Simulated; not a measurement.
# linear Au chain: how converged is the conductance?

Wanted: the settings that a converged conductance needs.

Main program and level: unnamed code; DFT PBE, plane waves, PAW; relaxation of a chain's period, in the first sound run; inputs show where later runs differ.

## (1) The structure

The cell holds 1 atom: 1 Au. Cell: a = 7.500 Å, b = 7.500 Å, c = 2.530 Å, α = 90.0°, β = 90.0°, γ = 90.0°. Vacuum lies along a and b. The structure's axis is c.

## (2) Relaxing the period

Band widths follow the bond lengths, so the chain is relaxed first. The atoms and the third cell vector are free; the box across stays fixed as vacuum. Moments are seeded so that a magnetic state can form if it lies lower. A Fermi-Dirac smearing is set since the result may be a metal. The pressure printed is a third of the stress's trace over the whole box, vacuum included; only the stress along the axis is relaxed.

The input, input.yaml:

```yaml
crystal:
  lattice:
    - [7.5, 0.0, 0.0]
    - [0.0, 7.5, 0.0]
    - [0.0, 0.0, 2.5296]
  atoms:
    - { symbol: Au, position: [0.5, 0.5, 0.0], spin: 0.5 }
magnetization:
  spin_polarized: true
kpoints:
  mp_grid: { grid: [1, 1, 32] }
scf:
  occupations: { method: fermi_dirac, width: 0.05 }
hamiltonian:
  xc: pbe
relax:
  cell: { fix: [a, b, alpha, beta, gamma] }
  max_steps: 60
```

Command:

```
> dft run input.yaml --threads 4 --pin off --max-ram 8192MiB --backend cpu --events-out ev --progress --plain --runs-dir out
```

Numbers of over 12 decimals in the logs are rounded to 6 here.

Log:

```text
Engine: dft, aarch64-unknown-linux-gnu
Pseudopotentials: kind: paw
Pseudopotential: Au, paw, valence charge 19, recommended cutoff 420 eV (normal), Au.paw
Functional definition: PBE
  parameter kappa = 0.804
  parameter beta = 0.066725
  exchange = pbe_x(kappa = kappa, mu = beta*pi^2/3)
  correlation = pbe_c(beta = beta)
Crystal: 1 atoms, lattice volume = 142.290 Å³
Basis set: ecut = 420 eV, 2777 PW (Γ), exchange–correlation on 108×108×36 points (8 copies of the dense FFT grid, shifted against one another)
Bands: 14, of which v1, the nominal top of the filled ones, is band 10 counted from 1 (9 counted from 0)
Symmetry: 16 space group operations
Space group: P4/mmm (ITA 123), of the structure as read, at distance tolerance 5.2e-5 Å
Magnetic group: BNS 123.339 (UNI 999), of the structure as read, at distance tolerance 5.2e-5 Å
k-points: 17 of 32
Non-local potential: Au, projectors of the file, l = 0: 3, l = 1: 2, l = 2: 2, l = 3: 1
PAW form: soft (Blöchl's): semilocal exchange-correlation on the pseudo side does not see the compensation charge
PAW one-centre angular grid: Au, 590 points (default); XC on 64 Gauss nodes
Initial density: superposition of atomic densities (neutral atoms: chi_scale 0, normalization atom)
Starting moments: Σ|m| = 0.5 μB on 1 of 1 site
Initial wavefunctions: pseudopotential atomic-orbital guess
Functional: x = pbe(κ = 0.804, μ = 0.219515), c = pbe(β = 0.066725)
SCF iter   1: F=—  HF=-13147.974112 eV  |F-HF|=—  |Δ(HF+E_count)|=         —  Δρ=1.48e-2 (↑1.48e-2 ↓8.92e-3)  dr2=6.57e-1  dr2_m=5.57e-2  M=0.253 μB ∫|m|=0.256 μB  β_m=0.30  ethr=3.10e-3  ⟨swp⟩=5.5  Hψ=2482  notcnv=0
preconditioner: auto → LDOS  [metal: Δε(μ)=0.095 eV  Ē_g=7.935 eV  σ=0.050 eV  W_gap=0.42  n_scr=20 (ndim 8)  ℏωp=10.3 eV  f_vac=0.721  D(μ)=1.52/eV (n_scr^D=8)]
spin=Collinear: LDOS preconditioning applied to the charge; magnetization (m = ρ↑ − ρ↓) channel mixes plain (no charge-response kernel on spin).
SCF iter   2: F=—  HF=-13147.871951 eV  |F-HF|=—  |Δ(HF+E_count)|=   1.02e-1  Δρ=9.29e-3 (↑9.29e-3 ↓5.54e-3)  dr2=1.89e-1  dr2_m=3.66e-2  M=0.183 μB ∫|m|=0.198 μB  β_m=0.30  ethr=3.10e-3  ⟨swp⟩=2.0  Hψ=862  notcnv=0  defer=10
preconditioner: auto → Resta (q_TF=auto, 1.951 Å⁻¹)  ε∞=2.6  [insulator: Δε(μ)=0.150 eV  Ē_g=8.141 eV  σ=0.050 eV  W_gap=0.63  n_scr=20 (ndim 8)  ℏωp=10.3 eV  f_vac=0.725  D(μ)=1.09/eV (n_scr^D=4)  ε∞_Penn≈2.6  vacuum switching on, ρ_ref=4.8e-3 e/Å³]
spin=Collinear: Resta preconditioning applied to the charge; magnetization (m = ρ↑ − ρ↓) channel mixes plain (no charge-response kernel on spin).
SCF iter   3: F=—  HF=-13147.831821 eV  |F-HF|=—  |Δ(HF+E_count)|=   4.01e-2  Δρ=5.22e-3 (↑4.21e-3 ↓5.22e-3)  dr2=7.69e-3  dr2_m=2.58e-2  M=0.155 μB ∫|m|=0.157 μB  β_m=0.30  ethr=9.96e-4  ⟨swp⟩=2.1  Hψ=800  notcnv=0  defer=10
SCF iter   4: F=—  HF=-13147.842778 eV  |F-HF|=—  |Δ(HF+E_count)|=   1.10e-2  Δρ=3.61e-3 (↑3.61e-3 ↓3.07e-3)  dr2=6.53e-4  dr2_m=1.44e-2  M=0.144 μB ∫|m|=0.145 μB  β_m=0.30  ethr=4.05e-5  ⟨swp⟩=2.0  Hψ=1083  notcnv=0  defer=10
SCF iter   5: F=—  HF=-13147.844266 eV  |F-HF|=—  |Δ(HF+E_count)|=   1.49e-3  Δρ=2.66e-3 (↑2.55e-3 ↓2.66e-3)  dr2=2.42e-4  dr2_m=8.73e-3  M=0.131 μB ∫|m|=0.132 μB  β_m=0.30  ethr=3.44e-6  ⟨swp⟩=2.6  Hψ=842  notcnv=0  defer=10
SCF iter   6: F=—  HF=-13147.845453 eV  |F-HF|=—  |Δ(HF+E_count)|=   1.19e-3  Δρ=2.04e-3 (↑2.04e-3 ↓1.79e-3)  dr2=1.77e-4  dr2_m=4.78e-3  M=0.126 μB ∫|m|=0.126 μB  β_m=0.30  ethr=1.27e-6  ⟨swp⟩=2.1  Hψ=797  notcnv=0  defer=10
SCF iter   7: F=—  HF=-13147.846048 eV  |F-HF|=—  |Δ(HF+E_count)|=   5.95e-4  Δρ=1.64e-3 (↑1.48e-3 ↓1.64e-3)  dr2=7.27e-5  dr2_m=3.16e-3  M=0.114 μB ∫|m|=0.115 μB  β_m=0.30  ethr=9.31e-7  ⟨swp⟩=2.0  Hψ=657  notcnv=0  defer=10
Mixer restart at iter 7: flushing history
spin-set hold released at iteration 7 (site moments contracting): the magnetisation degrees of freedom join the quasi-Newton model from the next iteration; the mixer history was flushed
SCF iter   8: F=—  HF=-13147.846448 eV  |F-HF|=—  |Δ(HF+E_count)|=   4.01e-4  Δρ=1.26e-3 (↑1.19e-3 ↓1.26e-3)  dr2=1.75e-5  dr2_m=1.94e-3  M=0.108 μB ∫|m|=0.108 μB  β_m=0.63  ethr=3.82e-7  ⟨swp⟩=1.5  Hψ=560  notcnv=0  defer=10
SCF iter   9: F=—  HF=-13147.847312 eV  |F-HF|=—  |Δ(HF+E_count)|=   8.64e-4  Δρ=5.13e-4 (↑2.62e-4 ↓5.13e-4)  dr2=1.32e-4  dr2_m=1.88e-4  M=0.074 μB ∫|m|=0.074 μB  β_m=0.64  ethr=9.23e-8  ⟨swp⟩=2.6  Hψ=965  notcnv=0  defer=10
SCF iter  10: F=—  HF=-13147.847392 eV  |F-HF|=—  |Δ(HF+E_count)|=   8.02e-5  Δρ=2.74e-4 (↑2.74e-4 ↓2.35e-4)  dr2=6.50e-6  dr2_m=8.36e-5  M=0.064 μB ∫|m|=0.065 μB  β_m=0.82  ethr=9.23e-8  ⟨swp⟩=2.1  Hψ=801  notcnv=0  defer=10
SCF iter  11: F=—  HF=-13147.847484 eV  |F-HF|=—  |Δ(HF+E_count)|=   9.23e-5  Δρ=1.93e-4 (↑1.13e-4 ↓1.93e-4)  dr2=1.59e-5  dr2_m=2.93e-5  M=0.044 μB ∫|m|=0.044 μB  β_m=0.91  ethr=3.42e-8  ⟨swp⟩=2.5  Hψ=835  notcnv=0  defer=10
SCF iter  12: F=—  HF=-13147.847556 eV  |F-HF|=—  |Δ(HF+E_count)|=   7.19e-5  Δρ=7.52e-5 (↑7.52e-5 ↓3.74e-5)  dr2=2.08e-6  dr2_m=4.04e-6  M=0.018 μB ∫|m|=0.018 μB  β_m=0.95  ethr=3.42e-8  ⟨swp⟩=2.6  Hψ=874  notcnv=0  defer=10
SCF iter  13: F=—  HF=-13147.847568 eV  |F-HF|=—  |Δ(HF+E_count)|=   1.14e-5  Δρ=3.20e-5 (↑3.20e-5 ↓1.02e-5)  dr2=7.54e-7  dr2_m=5.54e-7  M=0.007 μB ∫|m|=0.007 μB  β_m=0.98  ethr=1.10e-8  ⟨swp⟩=2.1  Hψ=806  notcnv=0  defer=10
SCF iter  14: F=—  HF=-13147.847569 eV  |F-HF|=—  |Δ(HF+E_count)|=   1.67e-6  Δρ=1.78e-6 (↑1.78e-6 ↓1.63e-6)  dr2=1.40e-8  dr2_m=1.68e-10  M=-0.000 μB ∫|m|=0.000 μB  β_m=0.99  ethr=5.26e-10  ⟨swp⟩=3.0  Hψ=1910  notcnv=0
SCF iter  15: F=—  HF=-13147.847569 eV  |F-HF|=—  |Δ(HF+E_count)|=   1.12e-8  Δρ=2.06e-6 (↑2.06e-6 ↓9.02e-7)  dr2=2.19e-9  dr2_m=2.68e-9  M=-0.000 μB ∫|m|=0.000 μB  β_m=0.93  ethr=7.35e-11  ⟨swp⟩=3.8  Hψ=1336  notcnv=0
SCF iter  16: F=—  HF=-13147.847569 eV  |F-HF|=—  |Δ(HF+E_count)|=   7.73e-9  Δρ=7.91e-7 (↑7.91e-7 ↓2.77e-7)  dr2=4.73e-10  dr2_m=3.35e-10  M=-0.000 μB ∫|m|=0.000 μB  β_m=0.97  ethr=1.15e-11  ⟨swp⟩=3.2  Hψ=1263  notcnv=0
SCF iter  17: F=-13147.847569 eV  HF=-13147.847569 eV  |F-HF|=0.00e0  |Δ(HF+E_count)|=   1.06e-9  Δρ=1.07e-7 (↑1.07e-7 ↓4.08e-8)  dr2=9.55e-12  dr2_m=6.20e-12  M=-0.000 μB ∫|m|=0.000 μB  ethr=2.49e-12  ⟨swp⟩=3.0  Hψ=1138  notcnv=0
[...]
iter 6 did not close the SCF: its close was put off for a magnetic moment that had not settled (scf_convergence_deferred on its scf_iter line)
SCF iter   6: F=-13147.858037 eV  HF=-13147.858037 eV  |F-HF|=9.91e-10  |Δ(HF+E_count)|=   1.18e-8  Δρ=1.31e-6 (↑1.31e-6 ↓1.19e-6)  dr2=1.56e-10  dr2_m=1.99e-9  M=-0.000 μB ∫|m|=0.000 μB  β_m=0.92  ethr=9.87e-12  ⟨swp⟩=1.3  Hψ=1395  notcnv=0
SCF iter   7: F=-13147.858037 eV  HF=-13147.858037 eV  |F-HF|=9.93e-10  |Δ(HF+E_count)|=   3.72e-9  Δρ=3.90e-7 (↑3.69e-7 ↓3.90e-7)  dr2=8.89e-10  dr2_m=2.68e-12  M=-0.000 μB ∫|m|=0.000 μB  ethr=1.00e-12  ⟨swp⟩=1.0  Hψ=1562  notcnv=0
the starting moments were not kept: the SCF closed with an absolute magnetisation of 3.1e-6 μB, where they sum to 0.5 μB in size (1 site). That is at most 0.1 of that sum. Measured as dr2_m measures the in/out step, that magnetisation stands 6.3e-12 eV from none, at or under the dr2_threshold of 6.5e-8 eV: it is no larger than a step whose dr2_m would equal this threshold.
SCF 3 converged in 7 iterations: F = -13147.858037 eV  dr2 = 8.89e-10
relax step   3: F+E_penalty+E_count = -13147.85803720 eV  Δ(F+E_penalty+E_count) = -1.914e-4 eV  max|allowed force component| = 0.000e0 eV/Å  Δτ_max = 0.0000 Å  P = -0.053 GPa  Ω = 145.202 Å³  energy of the carried Pulay correction = -1.896e-4 eV  fix = [a, b, alpha, beta, gamma]  reactions: a -0.088, b -0.088 GPa  (7 SCF iters, dr2 threshold 6.49e-8 eV, accepted)
Initial wavefunctions: pseudopotential atomic-orbital guess (no wavefunctions were taken with the density)
iter 1 solved again at ethr=4.31e-7 eV; its pass at ethr=3.10e-3 eV (dr2=8.19e-5 eV) is discarded
SCF iter   1: F=—  HF=-13147.857289 eV  |F-HF|=—  |Δ(HF+E_count)|=         —  Δρ=4.42e-5 (↑4.42e-5 ↓4.41e-5)  dr2=6.79e-7  dr2_m=2.45e-12  M=-0.000 μB ∫|m|=0.000 μB  β_m=0.30  ethr=4.31e-7  ⟨swp⟩=3.0  Hψ=3906  notcnv=0
preconditioner: auto → LDOS  [metal: Δε(μ)=0.105 eV  Ē_g=8.262 eV  σ=0.050 eV  W_gap=0.48  n_scr=20 (ndim 8)  ℏωp=10.2 eV  f_vac=0.725  D(μ)=1.82/eV (n_scr^D=8)]
spin=Collinear: LDOS preconditioning applied to the charge; magnetization (m = ρ↑ − ρ↓) channel mixes plain (no charge-response kernel on spin).
SCF iter   2: F=—  HF=-13147.857679 eV  |F-HF|=—  |Δ(HF+E_count)|=   3.90e-4  Δρ=3.08e-5 (↑3.08e-5 ↓3.07e-5)  dr2=2.29e-7  dr2_m=1.71e-12  M=-0.000 μB ∫|m|=0.000 μB  β_m=0.52  ethr=3.57e-9  ⟨swp⟩=2.1  Hψ=662  notcnv=0
SCF iter   3: F=—  HF=-13147.858133 eV  |F-HF|=—  |Δ(HF+E_count)|=   4.54e-4  Δρ=7.43e-6 (↑7.43e-6 ↓7.43e-6)  dr2=6.56e-8  dr2_m=5.00e-13  M=-0.000 μB ∫|m|=0.000 μB  β_m=0.76  ethr=1.20e-9  ⟨swp⟩=3.1  Hψ=932  notcnv=0
SCF iter   4: F=—  HF=-13147.858183 eV  |F-HF|=—  |Δ(HF+E_count)|=   5.04e-5  Δρ=1.88e-6 (↑1.88e-6 ↓1.87e-6)  dr2=9.14e-9  dr2_m=2.51e-13  M=-0.000 μB ∫|m|=0.000 μB  β_m=0.79  ethr=3.45e-10  ⟨swp⟩=2.9  Hψ=904  notcnv=0
SCF iter   5: F=—  HF=-13147.858192 eV  |F-HF|=—  |Δ(HF+E_count)|=   9.23e-6  Δρ=3.64e-7 (↑3.54e-7 ↓3.64e-7)  dr2=1.31e-9  dr2_m=1.29e-13  M=-0.000 μB ∫|m|=0.000 μB  β_m=0.89  ethr=4.81e-11  ⟨swp⟩=2.6  Hψ=684  notcnv=0
SCF iter   6: F=—  HF=-13147.858192 eV  |F-HF|=—  |Δ(HF+E_count)|=   1.24e-7  Δρ=7.22e-8 (↑7.22e-8 ↓7.16e-8)  dr2=2.60e-11  dr2_m=7.28e-14  M=-0.000 μB ∫|m|=0.000 μB  β_m=0.89  ethr=6.87e-12  ⟨swp⟩=2.5  Hψ=654  notcnv=0
SCF iter   7: F=—  HF=-13147.858206 eV  |F-HF|=—  |Δ(HF+E_count)|=   1.36e-5  Δρ=3.13e-7 (↑3.04e-7 ↓3.13e-7)  dr2=1.94e-9  dr2_m=4.14e-14  M=-0.000 μB ∫|m|=0.000 μB  β_m=0.89  ethr=1.00e-12  ⟨swp⟩=8.5  Hψ=2294  notcnv=0
SCF iter   8: F=—  HF=-13147.858206 eV  |F-HF|=—  |Δ(HF+E_count)|=  2.40e-10  Δρ=3.16e-7 (↑3.08e-7 ↓3.16e-7)  dr2=2.01e-9  dr2_m=3.61e-14  M=-0.000 μB ∫|m|=0.000 μB  β_m=0.69  ethr=1.00e-12  ⟨swp⟩=1.3  Hψ=486  notcnv=0
SCF iter   9: F=—  HF=-13147.858206 eV  |F-HF|=—  |Δ(HF+E_count)|=   1.82e-9  Δρ=4.00e-7 (↑3.93e-7 ↓4.00e-7)  dr2=3.28e-9  dr2_m=2.57e-14  M=-0.000 μB ∫|m|=0.000 μB  β_m=0.50  ethr=1.00e-12  ⟨swp⟩=2.0  Hψ=584  notcnv=0
SCF iter  10: F=—  HF=-13147.858206 eV  |F-HF|=—  |Δ(HF+E_count)|=   3.63e-9  Δρ=1.90e-7 (↑1.79e-7 ↓1.90e-7)  dr2=7.09e-10  dr2_m=5.94e-14  M=-0.000 μB ∫|m|=0.000 μB  β_m=0.48  ethr=1.00e-12  ⟨swp⟩=2.1  Hψ=666  notcnv=0
SCF iter  11: F=-13147.858206 eV  HF=-13147.858206 eV  |F-HF|=1.27e-11  |Δ(HF+E_count)|=   1.37e-9  Δρ=1.73e-8 (↑1.73e-8 ↓1.04e-8)  dr2=8.33e-13  dr2_m=7.22e-14  M=-0.000 μB ∫|m|=0.000 μB  ethr=1.00e-12  ⟨swp⟩=4.4  Hψ=2106  notcnv=0
the starting moments were not kept: the SCF closed with an absolute magnetisation of 9.7e-7 μB, where they sum to 0.5 μB in size (1 site). That is at most 0.1 of that sum. Measured as dr2_m measures the in/out step, that magnetisation stands 6.1e-13 eV from none, at or under the dr2_threshold of 1.0e-11 eV: it is no larger than a step whose dr2_m would equal this threshold.
SCF 4 converged in 11 iterations: F = -13147.858206 eV  dr2 = 8.33e-13
relax step   4: F+E_penalty+E_count = -13147.85820603 eV  Δ(F+E_penalty+E_count) = -1.688e-4 eV  max|allowed force component| = 0.000e0 eV/Å  Δτ_max = 0.0000 Å  P = -0.054 GPa  Ω = 145.202 Å³  fix = [a, b, alpha, beta, gamma]  reactions: a -0.089, b -0.089 GPa  stress off target by 1.48e-2 GPa on what of the cell is left free  SCF on the basis re-selected at this cell (its energy is not comparable with the rows above)  (11 SCF iters)
basis re-selected at this cell: Δ(F+E_penalty+E_count) = -1.688e-4 eV, ΔP = -0.001 GPa vs the last step (what re-selecting the basis moved, of the pressure what is left beyond the Pulay correction that the steps carried, after the strain that the cell walked since its last selection, with what the two solves' SCF thresholds leave and, on support functions, any second-order correction that the steps lacked; it is no measure of the basis error at this ecutwfc). This SCF's stress stands 1.48e-2 GPa from its target on what of the cell is left free (relax.cell.stress_tol is 5.00e-2 GPa) and its largest allowed force component is 0.00e0 eV/Å (relax.f_tol is 1.00e-2 eV/Å): [rest of the remark cut]
SCF converged after 11 iterations
Magnetization: -0.0000 μB (9.5000 up, 9.5000 down)
Absolute magnetization: 0.0000 μB (∫|ρ↑−ρ↓|, with the PAW one-centre terms)
Spin contamination: 0.0000 ħ² per cell (⟨S²⟩ above its minimum at these occupations)
Per-site moments (μB) at R_I (Å): [(-8.90007903911937e-7, 1.064812)]
Free energy (F): -13147.858206 eV
Harris-Foulkes:  -13147.858206 eV  (|F-HF|=1.27e-11)
Internal energy: -13147.843030 eV  (E = F + TS)
E sigma→0 (E₀):  -13147.850618 eV
Entropy (-TS):   -0.015176 eV (-15.176 meV/atom)
Fermi energy:    -3.448506 eV
--- Per-component energies (eV) ---
  E_band       = -614.321974
  E_kinetic    = 605.894812
  E_local      = -5681.251280  (includes V_loc(G=0)·N_el)
  E_nonlocal   = 75.168273
  E_hartree    = 2511.116536
  E_xc         = -226.029105
  E_vxc        = -272.226662  (∫ρ·V_xc dr)
  E_paw        = -9708.031049  (= ΣΔE_a)
  E_vpaw       = -364.141559  (= ΣTr[D̂ρ^β])
  E_aug_tail   = 0.001445  (compensation charges beyond the density's cutoff)
  E_ewald      = -724.712662
  E_smearing   = -0.015176  (= −TS)
  E_closure    = -0.000000  (closes the sum)
  Σ components = -13147.858206   (vs F -13147.858206, Δ=0.00e0)
--- Forces (eV/Å), atoms counted from 1 ---
  atom   1  Au     0.00000000    -0.00000000     0.00000000
  max |Σ_I F_I| component: 3.28e-28 eV/Å
--- Stress (GPa, compression-positive) ---
       -0.088906       0.000000       0.000000
        0.000000      -0.088906       0.000000
        0.000000       0.000000       0.014783
  P = ⅓ Tr σ = -0.0543 GPa (-0.543 kbar)
--- Relaxed structure (3 steps of the walk, 3 accepted, 1 SCFs on fresh bases) ---
  F+E_penalty+E_count = -13147.85820603 eV   max|allowed force component| = 0.000e0 eV/Å   (the final SCF, on the basis selected at the relaxed cell)
  cell:  # Å, volume = 145.2016 Å³
    - [7.5, 0.0, 0.0]
    - [0.0, 7.5, 0.0]
    - [0.0, 0.0, 2.581361]
  atoms:
    - { symbol: Au, position: [0.5, 0.5, 0.0] }
```

The job ended after 6.1 s (4 threads of Arm Neoverse V1, shared host; peak memory 0.4 GiB).

Step by step:

| step | energy less that of the first step (eV) | largest force component (eV/Å) | pressure (GPa) | volume (Å³) |
| --- | --- | --- | --- | --- |
| 1 | 0.0000 | 0.0000 | 0.34 | 142.29 |
| 2 | -0.0103 | 0.0000 | -0.01 | 144.81 |
| 3 | -0.0105 | 0.0000 | -0.05 | 145.20 |
| 4* | -0.0106 | 0.0000 | -0.05 | 145.20 |

Relaxation steps marked * repeat the geometry before them on a plane-wave basis chosen anew for their cell, so energy and pressure can jump there.

```csv
cell as run,before,after,change
c (Å),2.530,2.581,+2.0 %
```

The relaxed structure:

```xyz
1
Lattice="7.5000 0.0000 0.0000 0.0000 7.5000 0.0000 0.0000 0.0000 2.5814" Properties=species:S:1:pos:R:3
Au    3.7500    3.7500    0.0000
```

This step gave:

```yaml
energy_at_zero_smearing: -13147.8506 eV
cell_length_along_the_wire: 2.581 Å
```

The cell's length comes to 2.581 Å with no moment.

(Continued in part 2 of 4.)

[Logs are printed without paths, hosts, clocks, repeated set-up lines and the standing remarks that a program may print on its own settings, such as how far it seeks lower states.]

[Hosts, paths, dates, database ids (printed as entryN), source tags and the programs' standing remarks are cut or masked in the printed files.]
